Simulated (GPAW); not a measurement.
# Settings that the conductance of a Fe chain with a Cl atom on top of one atom needs

Wanted: a convergence study of zero-bias transport through a Fe chain with a Cl atom on top of one atom, with run times.

Main program and level: GPAW 26.7.0; GPAW LCAO, PAW setups; Landauer transmission from Green's functions with principal layers (ASE), zero bias.

**1. The structure**

The cell holds 12 atoms: 11 Fe and 1 Cl. Cell: a = 9.000 Å, b = 9.000 Å, c = 24.860 Å, α = 90.0°, β = 90.0°, γ = 90.0°. Regions: left lead, 5 atoms (5 Fe); channel, 2 atoms (1 Fe and 1 Cl); right lead, 5 atoms (5 Fe). Vacuum lies along a and b. The structure is stacked along c, and the current runs across the ab planes.

As a file:

```cif
data_structure
_symmetry_space_group_name_H-M 'P 1'
_symmetry_Int_Tables_number 1
_cell_length_a 9.0000
_cell_length_b 9.0000
_cell_length_c 24.8600
_cell_angle_alpha 90.000
_cell_angle_beta 90.000
_cell_angle_gamma 90.000
_cell_volume 2013.66
loop_
_atom_site_label
_atom_site_type_symbol
_atom_site_fract_x
_atom_site_fract_y
_atom_site_fract_z
_atom_site_occupancy
Fe1 Fe 0.50000 0.50000 0.04545 1
Fe2 Fe 0.50000 0.50000 0.13636 1
Fe3 Fe 0.50000 0.50000 0.22727 1
Fe4 Fe 0.50000 0.50000 0.31818 1
Fe5 Fe 0.50000 0.50000 0.40909 1
Fe6 Fe 0.50000 0.50000 0.50000 1
Cl7 Cl 0.70892 0.50000 0.50000 1
Fe8 Fe 0.50000 0.50000 0.59091 1
Fe9 Fe 0.50000 0.50000 0.68182 1
Fe10 Fe 0.50000 0.50000 0.77273 1
Fe11 Fe 0.50000 0.50000 0.86364 1
Fe12 Fe 0.50000 0.50000 0.95455 1
```

**2. The reference run**

All settings start at ordinary values; they are then varied in turn, with meshes following the cell where its length changes.

File run.py:

```python
import json
import numpy as np
from ase import Atoms
from ase.transport.calculators import TransportCalculator
from gpaw import GPAW, FermiDirac
from gpaw.lcao.tools import get_lcao_hamiltonian
from scipy.linalg import eigh

# The junction with lead layers at both ends, along the third cell vector
device = Atoms(
    ['Fe', 'Fe', 'Fe', 'Fe', 'Fe', 'Fe', 'Cl', 'Fe', 'Fe', 'Fe', 'Fe', 'Fe'],
    positions=[
        [4.50000, 4.50000, 1.13000],
        [4.50000, 4.50000, 3.39000],
        [4.50000, 4.50000, 5.65000],
        [4.50000, 4.50000, 7.91000],
        [4.50000, 4.50000, 10.17000],
        [4.50000, 4.50000, 12.43000],
        [6.38030, 4.50000, 12.43000],
        [4.50000, 4.50000, 14.69000],
        [4.50000, 4.50000, 16.95000],
        [4.50000, 4.50000, 19.21000],
        [4.50000, 4.50000, 21.47000],
        [4.50000, 4.50000, 23.73000]],
    cell=[[9.0, 0.0, 0.0], [0.0, 9.0, 0.0], [0.0, 0.0, 24.86]],
    pbc=True,
    magmoms=[3.0, 3.0, 3.0, 3.0, 3.0, 3.0, 0.0, 3.0, 3.0, 3.0, 3.0, 3.0])

# One principal layer of the lead: the first 3 atoms of the device
lead = Atoms(
    ['Fe', 'Fe', 'Fe'],
    positions=[
        [4.50000, 4.50000, 1.13000],
        [4.50000, 4.50000, 3.39000],
        [4.50000, 4.50000, 5.65000]],
    cell=[[9.0, 0.0, 0.0], [0.0, 9.0, 0.0], [0.0, 0.0, 6.78]],
    pbc=True,
    magmoms=[3.0, 3.0, 3.0])

settings = dict(mode='lcao', basis='szp(dzp)', xc='LDA', h=0.18,
                occupations=FermiDirac(0.1), maxiter=250,
                mixer=dict(beta=0.05, nmaxold=8, weight=100.0),
                convergence=dict(density=0.0001))
energies = np.arange(-2, 2 + 1e-9, 0.05)
eta = 0.0001
n1, n2 = 1, 1
# k and -k transmit alike, so half of the mesh across the current serves
mesh = [(i, j) for i in range(n1) for j in range(n2) if (i, j) <= (-i % n1, -j % n2)]
weights = np.array([1 if (i, j) == (-i % n1, -j % n2) else 2 for i, j in mesh]) / (n1 * n2)

# [... helper functions left out ...]
fermi_lead = ground_state(lead, (1, 1, 17), 'lead.txt')
fermi_device = ground_state(device, (1, 1, 3), 'device.txt')
# [... loop over the mesh left out, but for ...]
        # Shift the lead onto the potential of the device's first layer
        shift = ((H[:, 0, 0] - H0[:, 0, 0]) / S0[0, 0]).real.mean()
# [...]
kT = 8.617333e-5 * 200
bias = [0.1, 0.2, 0.5, 1.0, 1.5, 2.0]
# [... integrals and printing left out ...]
```

Launch:

```bash
> OMP_NUM_THREADS=1 OPENBLAS_NUM_THREADS=2 python run.py
```

What it wrote:

```text
basis functions: device 108, principal layer 27
Fermi level: lead -0.5379 eV, device -0.5294 eV; lead shifted by 0.0051 eV
largest coupling past the next layer 3.94e-05 eV, largest misfit of the first layer 0.015 eV
  E-E_F (eV)   T up        T down      channels up  channels down
    -2.000    1.9172e+00  9.9670e-01    4.0000    1.0000
    -1.950    2.8575e+00  9.9693e-01    4.0000    1.0000
    -1.900    2.9322e+00  9.9718e-01    4.0000    1.0000
    -1.850    2.9160e+00  9.9745e-01    4.0000    1.0000
    -1.800    2.9121e+00  9.9774e-01    4.0000    1.0000
    -1.750    2.8715e+00  9.9803e-01    4.0000    1.0000
    -1.700    2.8391e+00  9.9833e-01    4.0000    1.0000
    -1.650    2.8013e+00  9.9861e-01    4.0000    1.0000
    -1.600    2.7590e+00  9.9886e-01    4.0000    1.0000
    -1.550    2.7136e+00  9.9905e-01    4.0000    1.0000
    -1.500    2.6658e+00  9.9917e-01    4.0000    1.0000
    -1.450    2.6136e+00  9.9916e-01    4.0000    1.0000
    -1.400    2.5514e+00  9.9899e-01    4.0000    1.0000
    -1.350    2.4751e+00  9.9861e-01    4.0000    1.0000
    -1.300    2.3527e+00  9.9797e-01    4.0000    1.0000
    -1.250    2.1957e+00  9.9710e-01    3.0000    1.0000
[...]
1.650    9.9515e-01  2.8583e+00    1.0000    3.0000
     1.700    9.9503e-01  2.8245e+00    1.0000    3.0000
     1.750    9.9493e-01  2.7806e+00    1.0000    3.0000
     1.800    9.9486e-01  2.7234e+00    1.0000    3.0000
     1.850    9.9480e-01  2.6485e+00    1.0000    3.0000
     1.900    9.9475e-01  2.5484e+00    1.0000    3.0000
     1.950    9.9473e-01  2.4095e+00    1.0000    3.0000
     2.000    9.9472e-01  2.2096e+00    1.0000    3.0000
conductance at 200 K: 1.9612 G0 a cell; thermopower 0.4812 uV/K
current from the zero-bias T(E) at 0.1 V: 15.177 uA
current from the zero-bias T(E) at 0.2 V: 30.304 uA
current from the zero-bias T(E) at 0.5 V: 76.897 uA
current from the zero-bias T(E) at 1.0 V: 160.27 uA
current from the zero-bias T(E) at 1.5 V: 237.67 uA
current from the zero-bias T(E) at 2.0 V: 306.79 uA
```

It took 1.7 min on 2 threads of Intel Xeon Platinum 8559C (Emerald Rapids), shared host; peak memory 1.5 GiB.

Numbers from this step:

| Item | Value |
| --- | --- |
| conductance | 1.961 G₀ |
| largest coupling past the next principal layer | 3.94e-5 eV |
| largest misfit of the first principal layer | 0.01539 eV |
| shift that aligns the lead | 0.005087 eV |
| basis functions of the junction | 108 |
| basis functions of a principal layer | 27 |
| transmission at the Fermi level, spin up | 0.7089 |
| lead channels, spin up | 1 |
| transmission at the Fermi level, spin down | 3.222 |
| lead channels, spin down | 4 |

Each spin. The transmission, zone mean by energy, zero at the Fermi level:

```
energy (eV)  T, spin up  T, spin down
     -2.000        1.92         0.997
     -1.900        2.93         0.997
     -1.800        2.91         0.998
     -1.600        2.76         0.999
     -1.400        2.55         0.999
     -1.200        2.30         0.996
     -1.000        2.16          1.15
     -0.800       0.829          2.31
     -0.600       0.859          2.57
     -0.400       0.855          2.79
     -0.200       0.822          3.02
      0.000       0.709          3.22
      0.200       0.152          4.08
      0.400       0.789          4.37
      0.450       0.894          4.43
      0.600       0.985          3.79
      0.800       0.999          2.97
      1.000       0.999          2.97
      1.200       0.997          2.95
      1.400       0.996          2.94
      1.600       0.995          2.88
      1.800       0.995          2.72
      2.000       0.995          2.21
```

Crossings of the lead's bands, unfolded to its shortest repeat. Table of open channels, zone mean by energy, zero at the Fermi level:

```
energy (eV)  channels, spin up  channels, spin down
     -2.000                  4                    1
     -1.800                  4                    1
     -1.600                  4                    1
     -1.400                  4                    1
     -1.200                  3                    1
     -1.000                  3                    2
     -0.800                  1                    4
     -0.600                  1                    4
     -0.400                  1                    4
     -0.200                  1                    4
      0.000                  1                    4
      0.200                  1                    6
      0.400                  1                    6
      0.600                  1                    6
      0.800                  1                    4
      1.000                  1                    3
      1.200                  1                    3
      1.400                  1                    3
      1.600                  1                    3
      1.800                  1                    3
      2.000                  1                    3
```

Not self-consistent under bias; the bias window is split evenly. Current through one cell, from the zero-bias transmission against bias:

```
bias (V)  current through one cell, from the zero-bias transmission (μA)
   0.100                                                            15.2
   0.200                                                            30.3
   0.500                                                            76.9
   1.000                                                             160
   1.500                                                             238
   2.000                                                             307
```

Site moment by atom:

```
atom  site moment (μB)
 Fe1              3.19
 Fe2              3.19
 Fe3              3.19
 Fe4              3.18
 Fe5              3.15
 Fe6              2.40
 Cl7              0.07
 Fe8              3.15
 Fe9              3.18
Fe10              3.19
Fe11              3.19
Fe12              3.19
```

Couplings past the next layer reach 3.9e-5 eV, small enough to drop; the matrix elements of the cell's first layer differ from the bulk lead's by up to 0.015 eV. That layer keeps its own values in the calculation, and only beyond it is the lead taken as perfect. The Fermi levels of lead and junction count from different zeros of potential, one for each periodic cell; with both set to zero, the small remaining shift is what aligns them. By hand: G = 1.961 × 77.48 μS = 152 μS, a resistance of 6.58 kΩ; at 0.1 V a linear junction would pass 15.2 μA, and the integral over the bias window gives 15.2 μA.

**3. Width of the vacuum box**

The images of the wire across the vacuum must not overlap or polarise each other.

The cell differs from the one that the last finished run ended in (a 9.000 → 5.000 Å, b 9.000 → 5.000 Å).

Edit run.py of step 2 so:

```diff
@@ -12,15 +12,15 @@
     positions=[
-        [4.50000, 4.50000, 1.13000],
-        [4.50000, 4.50000, 3.39000],
-        [4.50000, 4.50000, 5.65000],
-        [4.50000, 4.50000, 7.91000],
-        [4.50000, 4.50000, 10.17000],
-        [4.50000, 4.50000, 12.43000],
-        [6.38030, 4.50000, 12.43000],
-        [4.50000, 4.50000, 14.69000],
-        [4.50000, 4.50000, 16.95000],
-        [4.50000, 4.50000, 19.21000],
-        [4.50000, 4.50000, 21.47000],
-        [4.50000, 4.50000, 23.73000]],
-    cell=[[9.0, 0.0, 0.0], [0.0, 9.0, 0.0], [0.0, 0.0, 24.86]],
+        [2.50000, 2.50000, 1.13000],
+        [2.50000, 2.50000, 3.39000],
+        [2.50000, 2.50000, 5.65000],
+        [2.50000, 2.50000, 7.91000],
+        [2.50000, 2.50000, 10.17000],
+        [2.50000, 2.50000, 12.43000],
+        [4.38030, 2.50000, 12.43000],
+        [2.50000, 2.50000, 14.69000],
+        [2.50000, 2.50000, 16.95000],
+        [2.50000, 2.50000, 19.21000],
+        [2.50000, 2.50000, 21.47000],
+        [2.50000, 2.50000, 23.73000]],
+    cell=[[5.0, 0.0, 0.0], [0.0, 5.0, 0.0], [0.0, 0.0, 24.86]],
     pbc=True,
@@ -32,6 +32,6 @@
     positions=[
-        [4.50000, 4.50000, 1.13000],
-        [4.50000, 4.50000, 3.39000],
-        [4.50000, 4.50000, 5.65000]],
-    cell=[[9.0, 0.0, 0.0], [0.0, 9.0, 0.0], [0.0, 0.0, 6.78]],
+        [2.50000, 2.50000, 1.13000],
+        [2.50000, 2.50000, 3.39000],
+        [2.50000, 2.50000, 5.65000]],
+    cell=[[5.0, 0.0, 0.0], [0.0, 5.0, 0.0], [0.0, 0.0, 6.78]],
     pbc=True,
```

What it wrote:

```text
basis functions: device 108, principal layer 27
Fermi level: lead 0.8727 eV, device 1.0357 eV; lead shifted by 0.0135 eV
largest coupling past the next layer 3.93e-05 eV, largest misfit of the first layer 0.036 eV
  E-E_F (eV)   T up        T down      [channel counts left out]
    -2.000    1.7996e+00  9.8266e-01
    -1.950    2.2339e+00  9.8238e-01
    -1.900    2.5497e+00  9.8219e-01
    -1.850    2.6171e+00  9.8209e-01
    -1.800    2.6247e+00  9.8206e-01
    -1.750    2.6144e+00  9.8212e-01
    -1.700    2.5984e+00  9.8226e-01
    -1.650    2.5810e+00  9.8246e-01
    -1.600    2.5634e+00  9.8271e-01
    -1.550    2.5447e+00  9.8300e-01
    -1.500    2.5222e+00  9.8328e-01
    -1.450    2.4914e+00  9.8350e-01
    -1.400    2.4454e+00  9.8356e-01
    -1.350    2.3752e+00  9.8327e-01
    -1.300    2.2688e+00  9.8220e-01
    -1.250    2.0824e+00  9.7910e-01
[...]
1.650    9.3926e-01  2.8027e+00
     1.700    9.4079e-01  2.8022e+00
     1.750    9.4232e-01  2.8008e+00
     1.800    9.4383e-01  2.8006e+00
     1.850    9.4533e-01  2.8051e+00
     1.900    9.4681e-01  2.8200e+00
     1.950    9.4828e-01  2.8526e+00
     2.000    9.4973e-01  2.8974e+00
conductance at 200 K: 1.9332 G0 a cell; thermopower -1.482 uV/K
current from the zero-bias T(E) at 0.1 V: 14.993 uA
current from the zero-bias T(E) at 0.2 V: 30.128 uA
current from the zero-bias T(E) at 0.5 V: 78.42 uA
current from the zero-bias T(E) at 1.0 V: 153.87 uA
current from the zero-bias T(E) at 1.5 V: 222.01 uA
current from the zero-bias T(E) at 2.0 V: 278.07 uA
```

It took 1.9 min on 2 threads; peak memory 0.7 GiB.

This step gave:

```yaml
conductance: 1.933 G₀
largest_coupling_past_the_next_principal_layer: 3.93e-5 eV
largest_misfit_of_the_first_principal_layer: 0.03560 eV
shift_that_aligns_the_lead: 0.01352 eV
transmission_at_the_fermi_level_spin_up: 0.9429
transmission_at_the_fermi_level_spin_down: 2.919
```

Each spin. Table of transmission, zone mean by energy, zero at the Fermi level:

```
energy (eV)  T, spin up  T, spin down
      -2.00        1.80         0.983
      -1.85        2.62         0.982
      -1.80        2.62         0.982
      -1.70        2.60         0.982
      -1.60        2.56         0.983
      -1.45        2.49         0.983
      -1.30        2.27         0.982
      -1.15        2.08         0.992
      -1.05        1.97          1.06
      -0.90       0.259          2.20
      -0.75       0.346          2.34
      -0.60       0.270          2.45
      -0.50      0.0825          2.51
      -0.35       0.692          2.61
      -0.25       0.996          2.68
      -0.20       0.995          2.72
      -0.05       0.953          2.86
       0.00       0.943          2.92
       0.05       0.935          2.99
       0.20       0.920          3.86
       0.35       0.913          3.89
       0.50       0.912          3.75
       0.60       0.912          3.57
       0.75       0.914          2.94
       0.90       0.917          1.50
       1.05       0.921          2.57
       1.15       0.924          2.69
       1.30       0.928          2.75
       1.45       0.933          2.79
       1.60       0.938          2.80
       1.70       0.941          2.80
       1.85       0.945          2.81
       2.00       0.950          2.90
```

Not self-consistent under bias; the bias window is split evenly. The current through one cell, from the zero-bias transmission by bias:

```
bias (V)  current through one cell, from the zero-bias transmission (μA)
   0.100                                                            15.0
   0.200                                                            30.1
   0.500                                                            78.4
   1.000                                                             154
   1.500                                                             222
   2.000                                                             278
```

Site moment by atom:

```
atom  site moment (μB)
 Fe1              3.20
 Fe2              3.21
 Fe3              3.21
 Fe4              3.20
 Fe5              3.24
 Fe6              3.17
 Cl7              0.14
 Fe8              3.24
 Fe9              3.20
Fe10              3.21
Fe11              3.21
Fe12              3.20
```

The conductance, 1.93 G₀, lies 1.4 % below that of the base run.

(Continued in part 2 of 6.)

[Logs are printed without paths, hosts, clocks, repeated set-up lines and the standing remarks that a program may print on its own settings, such as how far it seeks lower states.]

[Hosts, paths, dates, database ids (printed as entryN), source tags and the programs' standing remarks are cut or masked in the printed files.]
